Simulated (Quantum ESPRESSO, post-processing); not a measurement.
# 1T-GeI2, 1 layer: vacuum convergence, part 2 of 2

Wanted: the cheapest sound input for 1T-GeI2, 1 layer, from a series that sets result against time.

Quantum ESPRESSO 7.5; plane-wave DFT, PBE, GBRV ultrasoft pseudopotentials.

So far. Step 3 (Electrostatic potential): Inside the slab this potential holds the local part of the pseudopotentials, which can be repulsive at the nuclei; only its value in the vacuum has a meaning of its own. Step 5 (Electrostatic potential): Counted from each run's own zero (the valence top), the vacuum level differs from the first run's by -1 meV.

## Step 6: SCF with pw.x: 14 Å of vacuum

The input, c4.in:

```
&control
  prefix = 'c4'
  outdir = './out'
  pseudo_dir = './pseudo'
  calculation = 'scf'
  tprnfor = .true.
/
&system
  ibrav = 0
  nat = 3
  ntyp = 2
  ecutwfc = 40
  ecutrho = 200
  occupations = 'smearing'
  smearing = 'fd'
  degauss = 0.004
/
&electrons
  conv_thr = 1e-07
  mixing_beta = 0.4
  electron_maxstep = 120
  mixing_mode = 'local-TF'
/
ATOMIC_SPECIES
  I   126.9045  i_pbe_v1.uspp.F.UPF
  Ge  72.6300  ge_pbe_v1.4.uspp.F.UPF
CELL_PARAMETERS angstrom
  4.33000000000000 0.00000000000000 0.00000000000000
  -2.16500000000000 3.74988999838662 0.00000000000000
  0.00000000000000 0.00000000000000 15.78885438199983
ATOMIC_POSITIONS crystal
  I   0.666666666667 0.333333333333 0.443350722645
  Ge  0.000000000000 0.000000000000 0.500000000000
  I   0.333333333333 0.666666666667 0.556649277355
K_POINTS automatic
  6 6 1 0 0 0
```

Started as:

```bash
$ OMP_NUM_THREADS=1 mpirun -n 4 pw.x -nk 2 -in c4.in > c4.out
```

The program printed:

```text
[banner, memory and clock lines left out]
Program PWSCF v.7.5 starts
[...]
Message from routine setup:
[...]
number of electrons       =        28.00
     number of Kohn-Sham states=           18
     kinetic-energy cutoff     =      40.0000  Ry
     charge density cutoff     =     200.0000  Ry
[...]
number of k points=     7  Fermi-Dirac smearing, width (Ry)=  0.0040
[...]
Dense  grid:    82719 G-vectors     FFT dimensions: (  40,  40, 135)
[...]
negative rho (up, down):  2.051E-04 0.000E+00
     Starting wfcs are   17 randomized atomic wfcs +    1 random wfcs
[...]
negative rho (up, down):  5.659E-06 0.000E+00
[...]
estimated scf accuracy    <       0.01407538 Ry
[...]
negative rho (up, down):  1.091E-06 0.000E+00
[...]
estimated scf accuracy    <       0.00755040 Ry
[...]
negative rho (up, down):  1.472E-08 0.000E+00
[...]
estimated scf accuracy    <       0.00029122 Ry
[...]
estimated scf accuracy    <       0.00011065 Ry
[...]
estimated scf accuracy    <       0.00003846 Ry
[...]
negative rho (up, down):  3.804E-08 0.000E+00
[...]
estimated scf accuracy    <       0.00001646 Ry
[...]
negative rho (up, down):  8.546E-06 0.000E+00
[...]
estimated scf accuracy    <       0.00000360 Ry
[...]
negative rho (up, down):  2.483E-05 0.000E+00
[...]
estimated scf accuracy    <       0.00000021 Ry
[...]
negative rho (up, down):  6.608E-05 0.000E+00
[...]
the Fermi energy is     0.1300 ev
!    total energy              =    -344.74694146 Ry
     estimated scf accuracy    <       0.00000009 Ry
     smearing contrib. (-TS)   =      -0.00000645 Ry
     internal energy E=F+TS    =    -344.74693501 Ry
[...]
one-electron contribution =    -693.68317044 Ry
     hartree contribution      =     358.92424688 Ry
     xc contribution           =    -155.60473510 Ry
     ewald contribution        =     145.61672366 Ry
     convergence has been achieved in   9 iterations
     negative rho (up, down):  6.608E-05 0.000E+00
[...]
Total force =     0.277118     Total SCF correction =     0.000277
[...]
```

Elapsed: 5.6 s, on 4 MPI ranks of AMD EPYC 9R45, shared host; peak memory 0.56 GiB.

This step gave:

```
Fermi energy                         : 0.13 eV
valence top, on the run's zero       : -0.2792 eV
conduction bottom, on the run's zero : 0.5787 eV
gap by band count                    : 0.8580 eV
```

The program's own clock; routines nest. Time by routine:

```csv
routine,wall time (s),calls
PWSCF,4.94,1
electrons,4.06,1
c_bands,1.43,10
cegterg,1.26,40
sum_band,1.1,10
h_psi,1.07,171
fftw,1.05,4386
vloc_psi,0.95,171
newd,0.81,10
init_run,0.65,1
mix_rho,0.62,10
ffts,0.55,1004
fft,0.3,140
hinit0,0.29,1
```

## Step 7: Electrostatic potential

The input, c4.pot.in:

```
&inputpp
  prefix = 'c4'
  outdir = './out'
  filplot = 'c4.pot.dat'
  plot_num = 11
/
```

Started as:

```bash
$ OMP_NUM_THREADS=1 mpirun -n 4 pp.x -in c4.pot.in > c4.pot.out
```

It took 1.1 s on 4 MPI ranks; peak memory 0.12 GiB.

Counted from each run's own zero (the valence top), the vacuum level differs from the first run's by -0 meV.

## Step 8: Ground state: 12 Å of vacuum

c6.in is the input of step 6 with these lines changed:

```diff
@@ -1,3 +1,3 @@
 &control
-  prefix = 'c4'
+  prefix = 'c6'
   outdir = './out'
@@ -29,7 +29,7 @@
   -2.16500000000000 3.74988999838662 0.00000000000000
-  0.00000000000000 0.00000000000000 15.78885438199983
+  0.00000000000000 0.00000000000000 13.78885438199983
 ATOMIC_POSITIONS crystal
-  I   0.666666666667 0.333333333333 0.443350722645
+  I   0.666666666667 0.333333333333 0.435134046222
   Ge  0.000000000000 0.000000000000 0.500000000000
-  I   0.333333333333 0.666666666667 0.556649277355
+  I   0.333333333333 0.666666666667 0.564865953778
 K_POINTS automatic
```

Started as:

```bash
$ OMP_NUM_THREADS=1 mpirun -n 4 pw.x -nk 2 -in c6.in > c6.out
```

The program printed:

```text
[banner, memory and clock lines left out]
Program PWSCF v.7.5 starts
[...]
Message from routine setup:
[...]
number of electrons       =        28.00
     number of Kohn-Sham states=           18
     kinetic-energy cutoff     =      40.0000  Ry
     charge density cutoff     =     200.0000  Ry
[...]
number of k points=     7  Fermi-Dirac smearing, width (Ry)=  0.0040
[...]
Dense  grid:    72237 G-vectors     FFT dimensions: (  40,  40, 120)
[...]
negative rho (up, down):  1.403E-04 0.000E+00
     Starting wfcs are   17 randomized atomic wfcs +    1 random wfcs
[...]
negative rho (up, down):  2.955E-06 0.000E+00
[...]
estimated scf accuracy    <       0.01407322 Ry
[...]
negative rho (up, down):  9.198E-08 0.000E+00
[...]
estimated scf accuracy    <       0.00754444 Ry
[...]
estimated scf accuracy    <       0.00028550 Ry
[...]
estimated scf accuracy    <       0.00010265 Ry
[...]
estimated scf accuracy    <       0.00003005 Ry
[...]
estimated scf accuracy    <       0.00001104 Ry
[...]
negative rho (up, down):  1.115E-05 0.000E+00
[...]
estimated scf accuracy    <       0.00000199 Ry
[...]
negative rho (up, down):  3.446E-05 0.000E+00
[...]
the Fermi energy is     0.7232 ev
!    total energy              =    -344.74694237 Ry
     estimated scf accuracy    <       0.00000009 Ry
     smearing contrib. (-TS)   =      -0.00000644 Ry
     internal energy E=F+TS    =    -344.74693594 Ry
[...]
one-electron contribution =    -590.23467385 Ry
     hartree contribution      =     307.81012483 Ry
     xc contribution           =    -155.60473131 Ry
     ewald contribution        =      93.28234440 Ry
     convergence has been achieved in   8 iterations
     negative rho (up, down):  3.446E-05 0.000E+00
[...]
Total force =     0.276984     Total SCF correction =     0.000258
[...]
```

Run time: 4.9 s. Hardware: 4 MPI ranks; peak memory 0.46 GiB; 19 s of CPU time.

Numbers from this step:

```
Fermi energy                         : 0.7232 eV
valence top, on the run's zero       : 0.3139 eV
conduction bottom, on the run's zero : 1.172 eV
gap by band count                    : 0.8581 eV
```

## Step 9: Electrostatic potential

The input, c6.pot.in:

```
&inputpp
  prefix = 'c6'
  outdir = './out'
  filplot = 'c6.pot.dat'
  plot_num = 11
/
```

Started as:

```bash
$ OMP_NUM_THREADS=1 mpirun -n 4 pp.x -in c6.pot.in > c6.pot.out
```

Wall time 1.3 s (4 MPI ranks); peak memory 0.12 GiB.

This step gave:

```
potential in the middle of the vacuum, over the valence top : 4.371 eV
```

Counted from each run's own zero (the valence top), the vacuum level differs from the first run's by +0 meV.

## Step 10: Ground state: 10 Å of vacuum

c8.in is the input of step 8 with these lines changed:

```diff
@@ -1,3 +1,3 @@
 &control
-  prefix = 'c6'
+  prefix = 'c8'
   outdir = './out'
@@ -29,7 +29,7 @@
   -2.16500000000000 3.74988999838662 0.00000000000000
-  0.00000000000000 0.00000000000000 13.78885438199983
+  0.00000000000000 0.00000000000000 11.78885438199983
 ATOMIC_POSITIONS crystal
-  I   0.666666666667 0.333333333333 0.435134046222
+  I   0.666666666667 0.333333333333 0.424129422417
   Ge  0.000000000000 0.000000000000 0.500000000000
-  I   0.333333333333 0.666666666667 0.564865953778
+  I   0.333333333333 0.666666666667 0.575870577583
 K_POINTS automatic
```

Started as:

```bash
$ OMP_NUM_THREADS=1 mpirun -n 4 pw.x -nk 2 -in c8.in > c8.out
```

The program printed:

```text
[banner, memory and clock lines left out]
Program PWSCF v.7.5 starts
[...]
Message from routine setup:
[...]
number of electrons       =        28.00
     number of Kohn-Sham states=           18
     kinetic-energy cutoff     =      40.0000  Ry
     charge density cutoff     =     200.0000  Ry
[...]
number of k points=     7  Fermi-Dirac smearing, width (Ry)=  0.0040
[...]
Dense  grid:    61829 G-vectors     FFT dimensions: (  40,  40, 108)
[...]
negative rho (up, down):  5.486E-05 0.000E+00
     Starting wfcs are   17 randomized atomic wfcs +    1 random wfcs
[...]
negative rho (up, down):  3.579E-07 0.000E+00
[...]
estimated scf accuracy    <       0.01405634 Ry
[...]
negative rho (up, down):  5.129E-08 0.000E+00
[...]
estimated scf accuracy    <       0.00754497 Ry
[...]
estimated scf accuracy    <       0.00028236 Ry
[...]
estimated scf accuracy    <       0.00008964 Ry
[...]
estimated scf accuracy    <       0.00002347 Ry
[...]
estimated scf accuracy    <       0.00000666 Ry
[...]
negative rho (up, down):  2.770E-06 0.000E+00
[...]
estimated scf accuracy    <       0.00000110 Ry
[...]
negative rho (up, down):  2.390E-06 0.000E+00
[...]
the Fermi energy is     1.5174 ev
!    total energy              =    -344.74695329 Ry
     estimated scf accuracy    <       0.00000003 Ry
     smearing contrib. (-TS)   =      -0.00000642 Ry
     internal energy E=F+TS    =    -344.74694687 Ry
[...]
one-electron contribution =    -488.00267965 Ry
     hartree contribution      =     257.51224147 Ry
     xc contribution           =    -155.60480336 Ry
     ewald contribution        =      41.34829467 Ry
     convergence has been achieved in   8 iterations
     negative rho (up, down):  2.390E-06 0.000E+00
[...]
Total force =     0.276936     Total SCF correction =     0.000047
[...]
```

Wall time 4.2 s (4 MPI ranks); peak memory 0.39 GiB; 16 s of CPU time.

Numbers from this step:

| Item | Value |
| --- | --- |
| free energy | -4690.5213 eV |
| Fermi energy | 1.517 eV |
| valence top, on the run's zero | 1.108 eV |
| conduction bottom, on the run's zero | 1.966 eV |
| gap by band count | 0.8584 eV |

## Step 11: Electrostatic potential

The input, c8.pot.in:

```
&inputpp
  prefix = 'c8'
  outdir = './out'
  filplot = 'c8.pot.dat'
  plot_num = 11
/
```

Started as:

```bash
$ OMP_NUM_THREADS=1 mpirun -n 4 pp.x -in c8.pot.in > c8.pot.out
```

Elapsed: 1.1 s, on 4 MPI ranks; peak memory 0.12 GiB; 3.9 s of CPU time.

Read from the output:

```
potential in the middle of the vacuum, over the valence top : 4.372 eV
```

Counted from each run's own zero (the valence top), the vacuum level differs from the first run's by +1 meV.

## Step 12: Ground state: 8 Å of vacuum

c10.in is the input of step 10 with these lines changed:

```diff
@@ -1,3 +1,3 @@
 &control
-  prefix = 'c8'
+  prefix = 'c10'
   outdir = './out'
@@ -29,7 +29,7 @@
   -2.16500000000000 3.74988999838662 0.00000000000000
-  0.00000000000000 0.00000000000000 11.78885438199983
+  0.00000000000000 0.00000000000000 9.78885438199983
 ATOMIC_POSITIONS crystal
-  I   0.666666666667 0.333333333333 0.424129422417
+  I   0.666666666667 0.333333333333 0.408628001184
   Ge  0.000000000000 0.000000000000 0.500000000000
-  I   0.333333333333 0.666666666667 0.575870577583
+  I   0.333333333333 0.666666666667 0.591371998816
 K_POINTS automatic
```

Started as:

```bash
$ OMP_NUM_THREADS=1 mpirun -n 4 pw.x -nk 2 -in c10.in > c10.out
```

The program printed:

```text
[banner, memory and clock lines left out]
Program PWSCF v.7.5 starts
[...]
Message from routine setup:
[...]
number of electrons       =        28.00
     number of Kohn-Sham states=           18
     kinetic-energy cutoff     =      40.0000  Ry
     charge density cutoff     =     200.0000  Ry
[...]
number of k points=     7  Fermi-Dirac smearing, width (Ry)=  0.0040
[...]
Dense  grid:    51371 G-vectors     FFT dimensions: (  40,  40,  90)
[...]
Starting wfcs are   17 randomized atomic wfcs +    1 random wfcs
[...]
estimated scf accuracy    <       0.01397886 Ry
[...]
estimated scf accuracy    <       0.00748536 Ry
[...]
estimated scf accuracy    <       0.00025038 Ry
[...]
estimated scf accuracy    <       0.00007474 Ry
[...]
estimated scf accuracy    <       0.00001475 Ry
[...]
estimated scf accuracy    <       0.00000389 Ry
[...]
estimated scf accuracy    <       0.00000055 Ry
[...]
the Fermi energy is     2.6318 ev
!    total energy              =    -344.74711291 Ry
     estimated scf accuracy    <       0.00000002 Ry
     smearing contrib. (-TS)   =      -0.00000624 Ry
     internal energy E=F+TS    =    -344.74710667 Ry
[...]
one-electron contribution =    -387.72134723 Ry
     hartree contribution      =     208.51859509 Ry
     xc contribution           =    -155.60424392 Ry
     ewald contribution        =      -9.94011061 Ry
     convergence has been achieved in   8 iterations
[...]
Total force =     0.276875     Total SCF correction =     0.000011
[...]
```

The job ended after 3.5 s (4 MPI ranks; peak memory 0.29 GiB; 13 s of CPU time).

This step gave:

* free energy: -4690.5234 eV
* Fermi energy: 2.632 eV
* valence top, on the run's zero: 2.221 eV
* conduction bottom, on the run's zero: 3.082 eV
* gap by band count: 0.8618 eV

## Step 13: Electrostatic potential

The input, c10.pot.in:

```
&inputpp
  prefix = 'c10'
  outdir = './out'
  filplot = 'c10.pot.dat'
  plot_num = 11
/
```

Started as:

```bash
$ OMP_NUM_THREADS=1 mpirun -n 4 pp.x -in c10.pot.in > c10.pot.out
```

Elapsed: 1.1 s, on 4 MPI ranks; peak memory 0.12 GiB.

Numbers from this step:

```
potential in the middle of the vacuum, over the valence top : 4.383 eV
```

Counted from each run's own zero (the valence top), the vacuum level differs from the first run's by +12 meV.

## Step 14: The series side by side

All levels:

```csv
level,vacuum level over the valence top (eV),its change from the first (meV),energy from the first (meV an atom),SCF iterations,wall time (s),peak memory (GiB),CPU time (s)
24 Å of vacuum,4.371,0,0,11,9.81,0.62,38.48
18 Å of vacuum,4.37,-0.6787,-0.009547,10,7.46,0.61,29.11
14 Å of vacuum,4.37,-0.2048,-0.01819,9,5.59,0.56,21.56
12 Å of vacuum,4.371,0.06344,-0.02234,8,4.87,0.46,18.75
10 Å of vacuum,4.372,0.9527,-0.07191,8,4.19,0.39,16.02
8 Å of vacuum,4.383,12.33,-0.7962,8,3.54,0.29,13.42
```

## Step 15: Summary of results

| Property | Result |
| --- | --- |
| vacuum level over the valence top, 24 Å of vacuum | 4.371 eV |
| cheapest step of the main series that, with all steps before it, keeps the vacuum level within 20 meV of the first | 8 Å of vacuum: +12 meV, 13 s of CPU time against 38 s |
| setting with the largest shift of the level | 8 Å of vacuum: +12 meV |

In words: The cheapest step of the main series that, with all steps before it, keeps the vacuum level within 20 meV of the first is 8 Å of vacuum: +12 meV, 13 s of CPU time against 38 s. Over the series the energy moves by up to 0.796 meV an atom and the vacuum level by up to 12 meV. The level is read in the middle of the vacuum, where a short gap still holds the tails of both faces. The times come from a shared host and are rough. Peak memory is sampled during the run and can miss the peak. The geometry is as built, not relaxed.

[Logs are printed without paths, hosts, clocks, repeated set-up lines and the standing remarks that a program may print on its own settings, such as how far it seeks lower states.]

[Hosts, paths, dates, database ids (printed as entryN), source tags and the programs' standing remarks are cut or masked in the printed files.]

[Maps of the electrostatic potential energy from the unnamed code leave out the sawtooth potential of an applied field or a dipole correction, so their vacuum need not be flat; planar profiles and work functions include it.]
